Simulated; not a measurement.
## Stack of 1T-PbBrI under germanene, shifted by two thirds of the diagonal in a perpendicular field: atoms held, field 0

Plane-wave DFT, LDA, built-in PAW.

A sawtooth potential applies the field, turning back in the middle of the vacuum. With the dipole correction the typed value is the field outside the slab. The induced dipole is small, so the SCF threshold is tight.

input.yaml reads:

```yaml
crystal:
  lattice:
    - [4.0599135791, 0.0, 0.0]
    - [-2.0299567896, 3.5159882967, 0.0]
    - [0.0, 0.0, 25.7242314326]
  atoms:
    - { symbol: I, position: [0.6666666667, 0.3333333333, 0.3498646801] }
    - { symbol: Pb, position: [0.0, 0.0, 0.4312125091] }
    - { symbol: Br, position: [0.3333333333, 0.6666666667, 0.5030684721] }
    - { symbol: Ge, position: [0.3333333333, 0.6666666667, 0.6253738663] }
    - { symbol: Ge, position: [0.0, 0.0, 0.6501353199] }
kpoints:
  mp_grid: { grid: [12, 12, 1] }
  band_path:
    path: [[0, 0, 0], [0.5, 0, 0], [0.33333333, 0.33333333, 0], [0, 0, 0]]
    npoints: 16
hamiltonian:
  xc: lda
scf:
  occupations: { method: fermi_dirac, width: 0.05 }
  convergence: { dr2_threshold: 1.0e-10 }
efield:
  axis: 3
  dipole_correction: true
  ramp_position: 0.97
  ramp_width: 0.06
  amplitude: 0
output:
  dos: { projected: true, e_range: [-6, 5] }
  bader: true
  write_potential: true
  write_density: true
  volumetric_format: npy
  elf: true
```

Started as:

```
$ dft run input.yaml --threads 4 --pin off --max-ram 6144MiB --backend cpu --events-out ev --progress --plain --runs-dir out
```

**Question.** What does this run give for the electron's electrostatic potential energy less the Fermi level against z?

The 66 valence electrons fill 33 bands exactly, which allows a gap.

ELF in the ca plane at fractional y = 0.667, with atoms of Br and Ge within 0.2 Å of it. It is the smooth field of the valence electrons, not physical close to the nuclei.

Electrostatic potential energy in the ca plane at fractional y = 0.667, with atoms of Br and Ge within 0.2 Å of it. With pseudopotentials it is smooth inside the atoms' cores, unlike the true potential.

This step gave:

| Property | Result |
| --- | --- |
| dipole along the normal | -0.03568 e·Å |
| gap along the path | 0.06171 eV |
| smallest direct gap along the path | 0.06171 eV |
| step between the vacuum levels | 0.4523 eV |
| ionisation energy, upper face | 4.848 eV |
| electron affinity, upper face | 4.787 eV |
| ionisation energy, lower face | 4.396 eV |
| gap, the smaller of path and mesh | 0.06171 eV |

Running mean over a fixed 2.7 Å (it still follows the layers) of the planar mean; the ramp of the sawtooth is left out. The electron's electrostatic potential energy less the Fermi level by z:

```csv
z (Å),electron's electrostatic potential energy less the Fermi level (eV)
3.5,4.37
4.0,4.37
4.5,4.37
5.0,4.37
5.5,4.36
6.0,4.32
6.5,4.14
7.0,3.43
7.5,2.22
8.0,1.01
8.5,-0.294
9.0,-1.43
9.5,-3.09
10.0,-4.43
10.5,-5.26
11.0,-5.24
11.5,-6.05
12.0,-6.48
12.5,-5.02
13.0,-2.88
13.5,-1.47
14.0,-0.299
14.5,0.528
15.0,-0.394
15.5,-2.62
16.0,-4.16
16.5,-4.48
17.0,-3.66
17.5,-1.58
18.0,1.18
18.5,3.34
19.0,4.41
19.5,4.71
20.0,4.79
20.5,4.82
21.0,4.82
21.5,4.82
22.0,4.82
22.5,4.82
```

The density of states has structure finer than the step of the table below, so its rows give means over 0.2 eV, whole bins alone (the curve runs from -6 to 2.02 eV). Peaks (eV: height): -4.73: 14.2, -3.68: 19.0, -3.38: 7.46, -2.69: 8.04, -2.53: 9.71, -1.56: 8.47, 1.44: 14.2.

Density of states against energy, zero at the Fermi level of the run, which the smearing sets inside the gap; means over each step:

energy (eV), density of states (states/eV a cell) and a bar:
```
     -5.8        0.5 ##
     -5.6        2.1 ##########
     -5.4        2.5 ############
     -5.2        2.3 ###########
     -5.0        2.7 #############
     -4.8        5.4 #########################
     -4.6        3.9 ##################
     -4.4        2.6 ############
     -4.2        2.7 #############
     -4.0        3.3 ###############
     -3.8        4.6 #####################
     -3.6        6.5 ##############################
     -3.4        4.2 ###################
     -3.2        3.4 ################
     -3.0        3.2 ###############
     -2.8        2.8 #############
     -2.6        5.2 ########################
     -2.4        4.6 #####################
     -2.2        5.1 ########################
     -2.0        2.4 ###########
     -1.8        1.3 ######
     -1.6        3.2 ###############
     -1.4        2.1 #########
     -1.2        1.8 ########
     -1.0        2.0 #########
     -0.8        1.4 ######
     -0.6        0.8 ####
     -0.4        0.4 ##
     -0.2        0.2 #
      0.0        0.0 
      0.2        0.2 #
      0.4        0.5 ##
      0.6        1.8 ########
      0.8        2.1 ##########
      1.0        2.1 #########
      1.2        3.2 ###############
      1.4        5.7 ###########################
      1.6        3.2 ###############
      1.8        4.5 #####################
```

Projected DOS per atom over height of the atomic layer and energy from the Fermi level. Layers: I Pb Br Ge Ge from below.

Values in states/eV, 22 rows by 5 columns, each cell a mean:
```
0.26 1.36 0.29 0.99 0.89
0.47 1.79 0.44 0.66 0.59
0.30 1.12 0.27 0.32 0.48
0.20 0.52 0.12 0.50 0.71
0.02 0.05 0.01 0.13 0.23
0.00 0.01 0.00 0.02 0.03
0.01 0.03 0.01 0.16 0.15
0.03 0.04 0.03 0.48 0.57
0.06 0.05 0.07 0.78 0.93
0.13 0.07 0.20 0.98 1.18
0.27 0.11 0.23 0.43 0.52
1.65 0.34 0.59 0.86 0.83
2.43 0.49 0.88 0.42 0.40
1.59 0.24 0.57 0.33 0.31
1.51 0.15 1.24 0.39 0.39
2.78 0.33 2.36 0.44 0.35
0.68 0.41 1.82 0.14 0.10
0.59 0.45 1.43 0.11 0.06
1.05 0.86 2.37 0.33 0.20
0.44 0.54 1.07 0.20 0.17
0.51 0.64 0.90 0.18 0.17
0.09 0.12 0.16 0.18 0.18
```
Columns: height of the atomic layer (Å) from 9 to 16.7 (not evenly spaced); rows upwards: energy from the Fermi level (eV) from -5.96 to 1.96.

Electronic bands along the path, in eV, zero at the Fermi level of the run, which the smearing sets inside the gap:

```csv
point,band 30,band 31,band 32,band 33,band 34,band 35,band 36,band 37
Γ,-2.01,-2.01,-0.61,-0.61,0.11,1.09,2.43,2.43
halfway,-2.41,-2.24,-1.76,-1.50,1.10,1.56,2.38,2.50
M,-2.95,-2.72,-2.10,-1.04,0.62,1.14,1.48,2.04
halfway,-3.37,-3.12,-2.57,-0.64,0.57,1.35,1.84,2.48
K,-3.82,-3.39,-2.58,-0.03,0.04,1.45,1.57,2.86
halfway,-2.94,-2.21,-2.10,-1.58,1.32,1.94,2.45,2.56
Γ,-2.01,-2.01,-0.61,-0.61,0.11,1.09,2.43,2.43
```

Valence density in the ca plane at fractional y = 0.667, with atoms of Br and Ge within 0.2 Å of it.

Values in e/Å³, 6 rows by 16 columns, each cell a mean:
```
 0  0  0  0  0  0  0  0  0  0  0  0  0  0  0  0
 0  0  0  0  0  0  0  0  0  0  0  0  0  0  0  0
 0  0  0  0  0  0  0  0  1  1  0  0  1  0  0  0
 0  0  0  0  0  0  0  0  1  1  0  3 14  0  0  0
 0  0  0  0  0  0  0  0  1  1  0  1  7  0  0  0
 0  0  0  0  0  0  0  0  0  0  0  0  0  0  0  0
```
Columns run along c (16.0 Å, from fractional 0.16 to 0.78 of the cell), rows up along a (4.1 Å). Atoms in or near the plane, at fractional coordinates: Br at (0.50, 0.33), Ge at (0.63, 0.33).

Ten even steps from '0' (0.00) to '9' (0.87), each cell a mean:
```
00000000000000247888863233321222100023455555
00000000000001257888873234321000000012344555
00000000000001247888863233321122100023455555
00000000000000135778752222223677520145666654
00000000000000012455431111247999851256555554
00000000000000000111110001379868972354323443
00000000000000000000000001588203983343001333
00000000000000000000000001588202983343001333
00000000000000000011100001379758972354223443
00000000000000012344421111248999951255555553
00000000000000125677752222224788620146666654
```
Columns run along c (16.0 Å, from fractional 0.08 to 0.70 of the cell), rows up along a (4.1 Å). Atoms in or near the plane, at fractional coordinates: Br at (0.50, 0.33), Ge at (0.63, 0.33).

Ten even steps from '0' (-42 eV) to '9' (5 eV), each cell a mean:
```
99999988888887889999999999988899999999999999
99999887888877889999999999988899999999999999
99999988888887889999999999988899999999999999
99999998999888899999999999888999999999999999
99999999999999998667899997667899999999999999
99999999999999985101699974224799999999999999
99999999999999971000389862001589999999999999
99999999999999971000389862001589999999999999
99999999999999984001589974113799999999999999
99999999999999988656899987657899999999999999
99999999999888899999999999888999999999999999
```
Columns run along c (16.0 Å, from fractional 0.25 to 0.88 of the cell; values clipped at the 3rd and 97th percentile), rows up along a (4.1 Å). Atoms in or near the plane, at fractional coordinates: Br at (0.50, 0.33), Ge at (0.63, 0.33).

Wall times in the study that this comes from, which may hold more runs than are used here (Ge2PbIBr, 5 atoms, k-mesh 12×12×1, cutoff 420 eV), all on 4 threads of Arm Neoverse N1, shared host:

| run | level | runs | wall time |
| --- | --- | --- | --- |
| cell relaxation | LDA | 1 | 4.8 min |
| SCF, bands and DOS | LDA | 2 | 43 to 47 s each |
| SCF and bands | LDA | 4 | 33 to 35 s each |
| relaxation of atoms | LDA | 2 | 48 to 54 s each |
| SCF and bands | PBE, spin-orbit | 2 | 3.3 to 4.3 min each |
| SCF and bands (altered settings) | LDA | 1 | 29 s |

[Logs are printed without paths, hosts, clocks, repeated set-up lines and the standing remarks that a program may print on its own settings, such as how far it seeks lower states.]

[Hosts, paths, dates, database ids (printed as entryN), source tags and the programs' standing remarks are cut or masked in the printed files.]

[Maps of the electrostatic potential energy from the program leave out the sawtooth potential of an applied field or a dipole correction, so their vacuum need not be flat; planar profiles and work functions include it.]
